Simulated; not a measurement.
# Simulated STM of Au(111)-c(4x2)-As, fcc site, part 3 of 3

Aim: Tersoff-Hamann images and vacuum spectra of Au(111)-c(4x2)-As, fcc site.

Plane-wave DFT, LDA, built-in PAW (the session's first sound run).

So far, work function, upper face (eV): step 2 (relaxation) 5.12; step 3 (band densities for the images) 5.15.

**5. The same run with other settings**

Level of this step: plane-wave DFT, LDA, built-in PAW; Tersoff-Hamann images.

Another changed input: it repeats the earlier run that gave the images with kpoints.mp_grid.grid from [10, 12, 1] to [3, 4, 1], scf.occupations.width from 0.05 removed and scf.occupations.method from fermi_dirac to tetrahedron; its output block differs too.

input.yaml

```yaml
crystal:
  lattice:
    - [5.7699913345, 0.0, 0.0]
    - [0.0, 4.9969590753, 0.0]
    - [0.0, 0.0, 26.063815116]
  atoms:
    - { symbol: Au, position: [0.0, 0.0, 0.3261226326] }
    - { symbol: Au, position: [0.25, 0.5, 0.3261226326] }
    - { symbol: Au, position: [0.5, 0.0, 0.3261226326] }
    - { symbol: Au, position: [0.75, 0.5, 0.3261226326] }
    - { symbol: Au, position: [0.0, 0.66666667, 0.4165003876] }
    - { symbol: Au, position: [0.25, 0.16666667, 0.4165003876] }
    - { symbol: Au, position: [0.5, 0.66666667, 0.4165003876] }
    - { symbol: Au, position: [0.75, 0.16666667, 0.4165003876] }
    - { symbol: Au, position: [0.0033186674, 0.3333884936, 0.5048902311] }
    - { symbol: Au, position: [0.25, 0.8363059817, 0.5049948226] }
    - { symbol: Au, position: [0.4966813326, 0.3333884936, 0.5048902311] }
    - { symbol: Au, position: [0.75, 0.8317750086, 0.5047474386] }
    - { symbol: Au, position: [-0.0160560988, -0.0093585958, 0.5949577511] }
    - { symbol: Au, position: [0.25, 0.5317689645, 0.5962072892] }
    - { symbol: Au, position: [0.5160560988, -0.0093585958, 0.5949577511] }
    - { symbol: Au, position: [0.75, 0.4861668658, 0.5927262726] }
    - { symbol: As, position: [0.25, 0.1696508767, 0.6588854158] }
kpoints:
  mp_grid: { grid: [3, 4, 1] }
hamiltonian:
  xc: lda
scf:
  occupations: { method: tetrahedron }
  convergence: { dr2_threshold: 1.0e-09 }
  n_extra_bands: 33
efield:
  axis: 3
  dipole_correction: true
  ramp_position: 0.97
  ramp_width: 0.06
output:
  band_densities: [{ e_range: [-0.4, 0] }, { e_range: [0, 0.4] }]
  write_potential: true
  write_density: true
  volumetric_format: npy
```

Launch:

```console
$ dft run input.yaml --threads 4 --pin off --max-ram 12288MiB --backend cpu --events-out ev --progress --plain --runs-dir out
```

Numbers of over 12 decimals in the logs are rounded to 6 here.

The log of the run:

```text
[...]
Crystal: 17 atoms, lattice volume = 751.483 Å³
Basis set: ecut = 420 eV, 14697 PW (Γ)
Bands: 193, of which v1, the nominal top of the filled ones, is band 160 counted from 1 (159 counted from 0)
Symmetry: 2 space group operations
[...]
k-points: 6 of 12 (time reversal used)
[...]
SCF iter   1: F=—  HF=-210608.982609 eV  |F-HF|=—  |Δ(HF+E_count)|=         —  Δρ=5.83e-3  dr2=8.19e-1  ethr=1.77e-3  p=0.003 e·Å  D=7.46e-4 V/Å  ΔV_dip=-0.02 eV  dr2_dipole=7.25e-2  V_vac-E_F(+/−)=4.99/5.01 eV  ⟨swp⟩=8.0  Hψ=5029  notcnv=0  defer=49
[...]
SCF iter  17: F=-210608.905979 eV  HF=-210608.905979 eV  |F-HF|=4.66e-10  |Δ(HF+E_count)|=   6.80e-8  Δρ=1.75e-7  dr2=2.68e-10  ethr=1.00e-12  p=0.066 e·Å  D=1.59e-2 V/Å  ΔV_dip=-0.41 eV  dr2_dipole=8.42e-12  V_vac-E_F(+/−)=5.12/5.54 eV  ⟨swp⟩=11.3  Hψ=4214  notcnv=0
SCF 1 converged in 17 iterations: F = -210608.905979 eV  dr2 = 2.68e-10
[...]
SCF converged after 17 iterations
Stability not checked: this state was not tested for a lower state beside it, because cold or Methfessel-Paxton smearing, or corrected tetrahedra, fill the levels in a way that the test cannot read (fill_not_monotonic; see scf.lower_state_search)
Free energy (F): -210608.905979 eV
[...]
Internal energy: -210608.903748 eV  (E = F + TS)
E sigma→0 (E₀):  -210608.905979 eV
Entropy (-TS):   -0.002231 eV (-0.131 meV/atom)
Fermi energy:    4.387090 eV
Dipole field:    D = 0.015890 V/Å  (p = 0.065991 e·Å, saw-weighted, corrected)
Work function:   Φ+ = 5.1215 eV   Φ− = 5.5357 eV
[...]
--- Band table (eV; the first three rows and the last of 6) ---
  k-point 0: bands = [... 156 lower, 4.0219, 4.3075, 4.3783, 4.5567, 4.7265, 5.0586, 5.2471, 5.3413, ... 29 higher]
  k-point 1: bands = [... 156 lower, 3.8131, 3.8828, 4.0767, 4.3141, 4.5037, 5.0485, 5.0887, 5.5930, ... 29 higher]
  k-point 2: bands = [... 156 lower, 3.6184, 3.7066, 4.2004, 4.6541, 4.6642, 5.0791, 5.2773, 5.3338, ... 29 higher]
  k-point 5: bands = [... 156 lower, 2.9153, 3.0570, 3.1610, 3.2977, 3.9228, 4.0729, 4.8624, 5.0310, ... 29 higher]
--- Band densities, each state counted as filled ---
  window                                       electrons  max residual (eV)  cut levels
  e_range: [-0.4, 0]                            2.000000             2.5e-6           0
  e_range: [0, 0.4]                             2.666667             9.2e-6           0
```

Run time: 37 s. Hardware: 4 threads of Arm Neoverse V2, shared host; peak memory 3 GiB.

| quantity | this run | earlier run | difference |
| --- | --- | --- | --- |
| work function, upper face (eV) | 5.122 | 5.148 | -0.026 |
| work function, lower face (eV) | 5.536 | 5.595 | -0.059 |
| dipole along the normal (e·Å) | 0.06599 | 0.07127 | -0.0053 |
| decay constant at -0.4 V (Å⁻¹) | 1.234 | 1.296 | -0.062 |
| corrugation at -0.4 V, setpoint from 3 Å (Å) | 1.521 | 1.748 | -0.23 |
| decay constant at +0.4 V (Å⁻¹) | 1.252 | 1.226 | 0.026 |
| corrugation at +0.4 V, setpoint from 3 Å (Å) | 1.578 | 1.659 | -0.081 |

What moves beyond 0.01 in its unit (for the dipole 0.5 % and 5e-5 e·Å, for corrugations under 0.1 Å a tenth of their size): corrugation at -0.4 V, setpoint from 3 Å (-0.226 Å), dipole along the normal (-0.00528 e·Å), corrugation at +0.4 V, setpoint from 3 Å (-0.0814 Å), decay constant at -0.4 V (-0.0624 Å⁻¹) and work function, lower face (-0.0592 eV), among others.

The change shows in the results, which are not taken further.

**6. What came out**

| Quantity | Value |
| --- | --- |
| work function | 5.15 eV |
| filled states, sample bias -0.05 V, setpoint the mean density at 4.5 Å | corrugation 1.2 Å, highest over As |
| filled states, sample bias -0.4 V, setpoint the mean density at 3 Å | corrugation 1.7 Å, highest over As |
| filled states, sample bias -0.4 V, setpoint the mean density at 4.5 Å | corrugation 0.99 Å, highest over As |
| filled states, sample bias -1.2 V, setpoint the mean density at 3 Å | corrugation 1.6 Å, highest over As |
| filled states, sample bias -1.2 V, setpoint the mean density at 4.5 Å | corrugation 1.0 Å, highest over As |
| empty states, sample bias +0.05 V, setpoint the mean density at 3 Å | corrugation 1.2 Å, highest over As |
| empty states, sample bias +0.05 V, setpoint the mean density at 4.5 Å | corrugation 0.69 Å, highest over As |
| empty states, sample bias +0.4 V, setpoint the mean density at 3 Å | corrugation 1.7 Å, highest over As |
| empty states, sample bias +0.4 V, setpoint the mean density at 4.5 Å | corrugation 0.98 Å, highest over As |
| empty states, sample bias +1.2 V, setpoint the mean density at 3 Å | corrugation 1.5 Å, highest over As |
| empty states, sample bias +1.2 V, setpoint the mean density at 4.5 Å | corrugation 0.92 Å, highest over As |

The bright spots lie over As in the filled states and over As in the empty states, with corrugations from 0.69 to 1.7 Å. Between 3 and 5 Å the density falls as exp(−2κz) with κ from 1.19 to 1.37 Å⁻¹, so the current drops by a factor of 11 to 16 per ångström. Windows of 0.1 eV or less hold few states of the mesh, so their images are sensitive to sampling. The Tersoff-Hamann model takes an s-wave tip and leaves out forces between tip and sample. The in-plane cell was held at the value typed in, not relaxed. Spin-orbit coupling is left out, which matters for the bands of elements this heavy.

[Logs are printed without paths, hosts, clocks, repeated set-up lines and the standing remarks that a program may print on its own settings, such as how far it seeks lower states.]

[Hosts, paths, dates, database ids (printed as entryN), source tags and the programs' standing remarks are cut or masked in the printed files.]
